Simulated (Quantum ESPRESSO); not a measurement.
# Simulated XPS, UPS and emission spectra of MnO2, part 13 of 28

What would valence photoemission of MnO2 look like, and what sets its shape?

Quantum ESPRESSO 7.5; DFT, PBE, plane waves, ultrasoft GBRV pseudopotentials, scalar-relativistic (the session's first sound run).

So far, absolute magnetization (μB): step 2 (the base run: self-consistent run) 6.19; step 6 (PBE+U ultrasoft GBRV) 6.87; step 10 (PBE+U ultrasoft GBRV, other starting moments) 6.43; step 12 (PBEsol ultrasoft GBRV, potentials gbrv-PBEsol-1.5) 6.19.

## 14. Projected DOS and spectra

Level of this step: DFT, PBEsol, plane waves, ultrasoft GBRV pseudopotentials, scalar-relativistic (Quantum ESPRESSO).

projwfc.x splits the states by atom and shell, which the spectra need, since each shell has its own cross section.

projwfc.in

```
&projwfc
  prefix = 'pes'
  outdir = './tmp'
  filpdos = 'pes'
  ngauss = 0
  degauss = 0.00735
  DeltaE = 0.05
  Emin = -25.19
  Emax = 22.81
/
```

Command:

```sh
$ OMP_NUM_THREADS=1 mpirun -n 4 projwfc.x -nk 4 -in projwfc.in > projwfc.out
```

The program printed:

```text
[banner, memory and clock lines left out]
Program PROJWFC v.7.5 starts

          URL

     ./tmp/pes.save/

     IMPORTANT: XC functional enforced from input :
     Exchange-correlation= PBESOL
                           (   1   4  10   8   0   0   0)
     Any further DFT definition will be discarded
     Please, verify this is what you really want

     G-vector sticks info

     Check: negative core charge=   -0.000051

     Gaussian broadening (read from input): ngauss,degauss=   0    0.007350

     Calling projwave ....

  Problem Sizes
  natomwfc =           42
  nbnd     =           45
  nkstot   =          240
  npwx     =         1628
  nkb      =           88

     Atomic states used for projection
     (read from pseudopotential files):

     state #   1: atom   1 (Mn ), wfc  1 (l=0 m= 1)
     state #   2: atom   1 (Mn ), wfc  2 (l=1 m= 1)
     state #   3: atom   1 (Mn ), wfc  2 (l=1 m= 2)
     state #   4: atom   1 (Mn ), wfc  2 (l=1 m= 3)
     state #   5: atom   1 (Mn ), wfc  3 (l=0 m= 1)
     state #   6: atom   1 (Mn ), wfc  4 (l=2 m= 1)
     state #   7: atom   1 (Mn ), wfc  4 (l=2 m= 2)
     state #   8: atom   1 (Mn ), wfc  4 (l=2 m= 3)
     state #   9: atom   1 (Mn ), wfc  4 (l=2 m= 4)
     state #  10: atom   1 (Mn ), wfc  4 (l=2 m= 5)
     state #  11: atom   1 (Mn ), wfc  5 (l=1 m= 1)
     state #  12: atom   1 (Mn ), wfc  5 (l=1 m= 2)
     state #  13: atom   1 (Mn ), wfc  5 (l=1 m= 3)
     state #  14: atom   2 (Mn ), wfc  1 (l=0 m= 1)
     state #  15: atom   2 (Mn ), wfc  2 (l=1 m= 1)
     state #  16: atom   2 (Mn ), wfc  2 (l=1 m= 2)
     state #  17: atom   2 (Mn ), wfc  2 (l=1 m= 3)
     state #  18: atom   2 (Mn ), wfc  3 (l=0 m= 1)
     state #  19: atom   2 (Mn ), wfc  4 (l=2 m= 1)
     state #  20: atom   2 (Mn ), wfc  4 (l=2 m= 2)
     state #  21: atom   2 (Mn ), wfc  4 (l=2 m= 3)
     state #  22: atom   2 (Mn ), wfc  4 (l=2 m= 4)
     state #  23: atom   2 (Mn ), wfc  4 (l=2 m= 5)
     state #  24: atom   2 (Mn ), wfc  5 (l=1 m= 1)
     state #  25: atom   2 (Mn ), wfc  5 (l=1 m= 2)
     state #  26: atom   2 (Mn ), wfc  5 (l=1 m= 3)
     state #  27: atom   3 (O  ), wfc  1 (l=0 m= 1)
     state #  28: atom   3 (O  ), wfc  2 (l=1 m= 1)
     state #  29: atom   3 (O  ), wfc  2 (l=1 m= 2)
     state #  30: atom   3 (O  ), wfc  2 (l=1 m= 3)
     state #  31: atom   4 (O  ), wfc  1 (l=0 m= 1)
     state #  32: atom   4 (O  ), wfc  2 (l=1 m= 1)
     state #  33: atom   4 (O  ), wfc  2 (l=1 m= 2)
     state #  34: atom   4 (O  ), wfc  2 (l=1 m= 3)
     state #  35: atom   5 (O  ), wfc  1 (l=0 m= 1)
     state #  36: atom   5 (O  ), wfc  2 (l=1 m= 1)
     state #  37: atom   5 (O  ), wfc  2 (l=1 m= 2)
     state #  38: atom   5 (O  ), wfc  2 (l=1 m= 3)
     state #  39: atom   6 (O  ), wfc  1 (l=0 m= 1)
     state #  40: atom   6 (O  ), wfc  2 (l=1 m= 1)
     state #  41: atom   6 (O  ), wfc  2 (l=1 m= 2)
     state #  42: atom   6 (O  ), wfc  2 (l=1 m= 3)

 k =   0.0000000000  0.0000000000  0.0000000000
==== e(   1) =   -71.01149 eV ====
     psi = 0.494*[#   1]+0.494*[#  14]+0.004*[#   5]+0.004*[#  18]
    |psi|^2 = 1.000
==== e(   2) =   -71.00873 eV ====
     psi = 0.485*[#   1]+0.485*[#  14]+0.003*[#  29]+0.003*[#  30]+0.003*[#  33]
          +0.003*[#  34]+0.003*[#  37]+0.003*[#  38]+0.003*[#  41]+0.003*[#  42]
          +0.002*[#   5]+0.002*[#  18]
    |psi|^2 = 1.000
==== e(   3) =   -39.88424 eV ====
     psi = 0.491*[#   2]+0.491*[#  15]+0.005*[#  11]+0.005*[#  24]+0.002*[#  28]
          +0.002*[#  32]+0.002*[#  36]+0.002*[#  40]
    |psi|^2 = 1.000
==== e(   4) =   -39.87531 eV ====
     psi = 0.489*[#   2]+0.489*[#  15]+0.009*[#  11]+0.009*[#  24]
    |psi|^2 = 1.000
==== e(   5) =   -39.82113 eV ====
     psi = 0.248*[#   3]+0.248*[#   4]+0.248*[#  16]+0.248*[#  17]+0.001*[#  27]
          +0.001*[#  31]+0.001*[#  35]+0.001*[#  39]
    |psi|^2 = 1.000
==== e(   6) =   -39.82113 eV ====
     psi = 0.248*[#   3]+0.248*[#   4]+0.248*[#  16]+0.248*[#  17]+0.001*[#  27]
          +0.001*[#  31]+0.001*[#  35]+0.001*[#  39]
    |psi|^2 = 1.000
==== e(   7) =   -39.73370 eV ====
     psi = 0.247*[#   3]+0.247*[#   4]+0.247*[#  16]+0.247*[#  17]+0.001*[#  12]
          +0.001*[#  13]+0.001*[#  25]+0.001*[#  26]+0.001*[#  29]+0.001*[#  30]
          +0.001*[#  33]+0.001*[#  34]+0.001*[#  37]+0.001*[#  38]+0.001*[#  41]
          +0.001*[#  42]
    |psi|^2 = 1.000
==== e(   8) =   -39.73370 eV ====
     psi = 0.247*[#   3]+0.247*[#   4]+0.247*[#  16]+0.247*[#  17]+0.001*[#  12]
          +0.001*[#  13]+0.001*[#  25]+0.001*[#  26]+0.001*[#  29]+0.001*[#  30]
          +0.001*[#  33]+0.001*[#  34]+0.001*[#  37]+0.001*[#  38]+0.001*[#  41]
          +0.001*[#  42]
    |psi|^2 = 1.000
==== e(   9) =    -9.29379 eV ====
     psi = 0.191*[#   5]+0.191*[#  18]+0.151*[#  27]+0.151*[#  31]+0.151*[#  35]
          +0.151*[#  39]+0.005*[#   1]+0.005*[#  14]+0.001*[#   6]+0.001*[#  19]

    |psi|^2 = 0.998
==== e(  10) =    -7.39923 eV ====
     psi = 0.206*[#  27]+0.206*[#  31]+0.206*[#  35]+0.206*[#  39]+0.035*[#  10]
          +0.035*[#  23]+0.030*[#   6]+0.030*[#  19]+0.017*[#   5]+0.017*[#  18]
          +0.001*[#  29]+0.001*[#  30]+0.001*[#  33]+0.001*[#  34]+0.001*[#  37]
          +0.001*[#  38]+0.001*[#  41]+0.001*[#  42]
    |psi|^2 = 0.999
==== e(  11) =    -6.96883 eV ====
     psi = 0.198*[#  27]+0.198*[#  31]+0.198*[#  35]+0.198*[#  39]+0.050*[#  12]
          +0.050*[#  13]+0.050*[#  25]+0.050*[#  26]+0.002*[#   3]+0.002*[#   4]
          +0.002*[#  16]+0.002*[#  17]
    |psi|^2 = 0.999
==== e(  12) =    -6.96883 eV ====
     psi = 0.198*[#  27]+0.198*[#  31]+0.198*[#  35]+0.198*[#  39]+0.050*[#  12]
          +0.050*[#  13]+0.050*[#  25]+0.050*[#  26]+0.002*[#   3]+0.002*[#   4]
          +0.002*[#  16]+0.002*[#  17]
    |psi|^2 = 0.999
==== e(  13) =     2.55008 eV ====
     psi = 0.079*[#  29]+0.079*[#  30]+0.079*[#  33]+0.079*[#  34]+0.079*[#  37]
          +0.079*[#  38]+0.079*[#  41]+0.079*[#  42]+0.076*[#  10]+0.076*[#  23]
          +0.049*[#   5]+0.049*[#  18]+0.045*[#   6]+0.045*[#  19]+0.005*[#   1]
          +0.005*[#  14]+0.003*[#  27]+0.003*[#  31]+0.003*[#  35]+0.003*[#  39]

    |psi|^2 = 0.999
==== e(  14) =     3.21623 eV ====
     psi = 0.216*[#   6]+0.216*[#  19]+0.059*[#  29]+0.059*[#  30]+0.059*[#  33]
          +0.059*[#  34]+0.059*[#  37]+0.059*[#  38]+0.059*[#  41]+0.059*[#  42]
          +0.047*[#  10]+0.047*[#  23]
    |psi|^2 = 1.000
==== e(  15) =     3.90279 eV ====
     psi = 0.197*[#   9]+0.197*[#  22]+0.076*[#  29]+0.076*[#  30]+0.076*[#  33]
          +0.076*[#  34]+0.076*[#  37]+0.076*[#  38]+0.076*[#  41]+0.076*[#  42]

    |psi|^2 = 1.000
==== e(  16) =     4.72069 eV ====
[...]
+0.002*[#   5]+0.002*[#  18]
[...]
+0.001*[#  37]+0.001*[#  38]+0.001*[#  41]+0.001*[#  42]
[...]
+0.001*[#  37]+0.001*[#  38]+0.001*[#  41]+0.001*[#  42]
[...]
+0.001*[#  40]
[...]
+0.003*[#  36]+0.003*[#  40]+0.001*[#   1]+0.001*[#  14]
[...]
psi = 0.007*[#   9]+0.007*[#  22]
[...]
+0.001*[#  19]+0.001*[#  23]
[...]
+0.002*[#  36]+0.002*[#  40]
[...]
+0.002*[#  17]
[...]
k =   0.0000000000  0.0000000000  0.2187012083
[...]
psi = 0.480*[#   1]+0.480*[#  14]+0.019*[#  11]+0.019*[#  24]
[...]
+0.002*[#  41]+0.002*[#  42]+0.001*[#  11]+0.001*[#  24]
[...]
psi = 0.248*[#   3]+0.248*[#   4]+0.248*[#  16]+0.248*[#  17]
[...]
psi = 0.248*[#   3]+0.248*[#   4]+0.248*[#  16]+0.248*[#  17]
[...]
psi = 0.247*[#   3]+0.247*[#   4]+0.247*[#  16]+0.247*[#  17]
[...]
psi = 0.247*[#   3]+0.247*[#   4]+0.247*[#  16]+0.247*[#  17]
[...]
+0.002*[#  27]+0.002*[#  31]+0.002*[#  35]+0.002*[#  39]
[...]
+0.002*[#  27]+0.002*[#  31]+0.002*[#  35]+0.002*[#  39]
[...]
+0.002*[#  27]+0.002*[#  31]+0.002*[#  35]+0.002*[#  39]
[...]
psi = 0.496*[#   9]+0.496*[#  22]
[...]
+0.004*[#  27]+0.004*[#  31]+0.004*[#  35]+0.004*[#  39]
[...]
+0.003*[#  41]+0.003*[#  42]+0.002*[#  11]+0.002*[#  24]
[...]
+0.003*[#  11]+0.003*[#  24]+0.001*[#   5]+0.001*[#  18]
[...]
+0.004*[#  12]+0.004*[#  13]+0.004*[#  25]+0.004*[#  26]
[...]
psi = 0.006*[#   9]+0.006*[#  22]
[...]
k =   0.0000000000  0.0000000000  0.3280518124
[...]
psi = 0.474*[#   1]+0.474*[#  14]+0.024*[#  11]+0.024*[#  24]
[...]
psi = 0.495*[#   2]+0.495*[#  15]+0.002*[#   5]+0.002*[#  18]
[...]
psi = 0.248*[#   3]+0.248*[#   4]+0.248*[#  16]+0.248*[#  17]
[...]
psi = 0.248*[#   3]+0.248*[#   4]+0.248*[#  16]+0.248*[#  17]
[...]
psi = 0.497*[#   9]+0.497*[#  22]
[...]
psi = 0.005*[#   9]+0.005*[#  22]
[...]
k =   0.0000000000  0.0000000000  0.4374024166
[...]
psi = 0.247*[#   3]+0.247*[#   4]+0.247*[#  16]+0.247*[#  17]
[...]
psi = 0.003*[#   9]+0.003*[#  22]
[...]
k =   0.0000000000  0.0000000000  0.5467530207
[...]
psi = 0.247*[#   3]+0.247*[#   4]+0.247*[#  16]+0.247*[#  17]
[...]
psi = 0.247*[#   3]+0.247*[#   4]+0.247*[#  16]+0.247*[#  17]
[...]
psi = 0.002*[#   9]+0.002*[#  22]
[...]
k =   0.0000000000  0.0000000000  0.6561036249
[...]
psi = 0.493*[#   2]+0.493*[#  15]+0.002*[#  11]+0.002*[#  24]
[...]
psi = 0.248*[#   3]+0.248*[#   4]+0.248*[#  16]+0.248*[#  17]
[...]
psi = 0.248*[#   3]+0.248*[#   4]+0.248*[#  16]+0.248*[#  17]
[...]
psi = 0.001*[#   9]+0.001*[#  22]
[...]
k =   0.0000000000  0.0000000000 -0.7654542290
[...]
psi = 0.492*[#   2]+0.492*[#  15]+0.001*[#  11]+0.001*[#  24]
[...]
psi = 0.492*[#   2]+0.492*[#  15]+0.001*[#  11]+0.001*[#  24]
[...]
psi = 0.248*[#   3]+0.248*[#   4]+0.248*[#  16]+
[... cut ...]
*[#  30]+0.001*[#  33]+0.001*[#  34]+0.001*[#  37]+0.001*[#  38]
[...]
+0.003*[#  36]+0.003*[#  40]
[...]
+0.003*[#  36]+0.003*[#  40]
[...]
+0.001*[#   1]+0.001*[#  14]
[...]
+0.001*[#   1]+0.001*[#  14]
[...]
+0.001*[#  19]
[...]
k =  -0.5000000000 -0.5000000000  0.2187012083
[...]
+0.001*[#  41]+0.001*[#  42]
[...]
+0.001*[#  41]+0.001*[#  42]
[...]
+0.001*[#  32]+0.001*[#  36]+0.001*[#  40]
[...]
+0.001*[#  32]+0.001*[#  36]+0.001*[#  40]
[...]
+0.002*[#  13]+0.002*[#  25]+0.002*[#  26]
[...]
+0.002*[#  13]+0.002*[#  25]+0.002*[#  26]
[...]
+0.001*[#  13]+0.001*[#  25]+0.001*[#  26]
[...]
+0.001*[#  13]+0.001*[#  25]+0.001*[#  26]
[...]
+0.001*[#  41]+0.001*[#  42]
[...]
+0.001*[#  41]+0.001*[#  42]
[...]
+0.002*[#  17]
[...]
+0.002*[#  17]
[...]
+0.003*[#  40]
[...]
+0.003*[#  40]
[...]
+0.001*[#  15]+0.001*[#   6]+0.001*[#  19]
[...]
+0.001*[#  15]+0.001*[#   6]+0.001*[#  19]
[...]
+0.001*[#  41]+0.001*[#  42]+0.001*[#  11]+0.001*[#  24]
[...]
+0.001*[#  41]+0.001*[#  42]+0.001*[#  11]+0.001*[#  24]
[...]
+0.002*[#  26]
[...]
+0.002*[#  26]
[...]
+0.007*[#   5]+0.007*[#  18]+0.001*[#  11]+0.001*[#  24]
[...]
+0.007*[#   5]+0.007*[#  18]+0.001*[#  11]+0.001*[#  24]
    |psi|^2 = 0.994
==== e(  33) =    14.61644 eV ====
     psi = 0.149*[#   7]+0.149*[#   8]+0.149*[#  20]+0.149*[#  21]+0.082*[#  28]
[...]
+0.001*[#  12]+0.001*[#  13]+0.001*[#  25]+0.001*[#  26]
    |psi|^2 = 0.991
==== e(  34) =    14.61644 eV ====
     psi = 0.149*[#   7]+0.149*[#   8]+0.149*[#  20]+0.149*[#  21]+0.082*[#  28]
[...]
+0.001*[#  12]+0.001*[#  13]+0.001*[#  25]+0.001*[#  26]
    |psi|^2 = 0.991
==== e(  35) =    22.49438 eV ====
     psi = 0.148*[#  12]+0.148*[#  13]+0.148*[#  25]+0.148*[#  26]+0.039*[#  27]
[...]
|psi|^2 = 0.929
==== e(  36) =    22.49438 eV ====
     psi = 0.148*[#  12]+0.148*[#  13]+0.148*[#  25]+0.148*[#  26]+0.039*[#  27]
[...]
|psi|^2 = 0.929
==== e(  37) =    23.80810 eV ====
     psi = 0.290*[#   5]+0.290*[#  18]+0.048*[#  11]+0.048*[#  24]+0.033*[#  27]
[...]
+0.014*[#  42]+0.003*[#  28]+0.003*[#  32]+0.003*[#  36]+0.003*[#  40]
          +0.002*[#   6]+0.002*[#  10]+0.002*[#  19]+0.002*[#  23]
    |psi|^2 = 0.939
==== e(  38) =    23.80810 eV ====
     psi = 0.290*[#   5]+0.290*[#  18]+0.048*[#  11]+0.048*[#  24]+0.033*[#  27]
          +0.033*[#  31]+0.033*[#  35]+0.033*[#  39]+0.014*[#  29]+0.014*[#  30]
          +0.014*[#  33]+0.014*[#  34]+0.014*[#  37]+0.014*[#  38]+0.014*[#  41]
          +0.014*[#  42]+0.003*[#  28]+0.003*[#  32]+0.003*[#  36]+0.003*[#  40]
          +0.002*[#   6]+0.002*[#  10]+0.002*[#  19]+0.002*[#  23]
    |psi|^2 = 0.939
==== e(  39) =    25.88443 eV ====
     psi = 0.013*[#  12]+0.013*[#  13]+0.013*[#  25]+0.013*[#  26]+0.002*[#  28]
          +0.002*[#  32]+0.002*[#  36]+0.002*[#  40]+0.002*[#  27]+0.002*[#  31]
          +0.002*[#  35]+0.002*[#  39]+0.001*[#   7]+0.001*[#   8]+0.001*[#  20]
          +0.001*[#  21]
    |psi|^2 = 0.075
==== e(  40) =    25.88443 eV ====
     psi = 0.013*[#  12]+0.013*[#  13]+0.013*[#  25]+0.013*[#  26]+0.002*[#  28]
          +0.002*[#  32]+0.002*[#  36]+0.002*[#  40]+0.002*[#  27]+0.002*[#  31]
          +0.002*[#  35]+0.002*[#  39]+0.001*[#   7]+0.001*[#   8]+0.001*[#  20]
          +0.001*[#  21
```

Run time: 3.7 s. Hardware: 4 MPI ranks of Arm Neoverse V2, shared host; 17 s of CPU time.

Numbers from this step:

| Property | Result |
| --- | --- |
| share of occupied states in no projected shell | 0.0017 of the occupied states in the window |
| DOS at the Fermi level | 0.8987 states/eV/cell |

Side by side:

```
                               quantity  this run  base run  difference
DOS at the Fermi level (states/eV/cell)    0.8987    0.5387       0.360
```

(Part 13 of 28 ends here.)

[Logs are printed without paths, hosts, clocks, repeated set-up lines and the standing remarks that a program may print on its own settings, such as how far it seeks lower states.]

[Hosts, paths, dates, database ids (printed as entryN), source tags and the programs' standing remarks are cut or masked in the printed files.]

[Maps of the electrostatic potential energy from the unnamed code leave out the sawtooth potential of an applied field or a dipole correction, so their vacuum need not be flat; work functions include it.]

[Peak lists hold at most the 14 tallest peaks of each spectrum; further lines can be left out.]
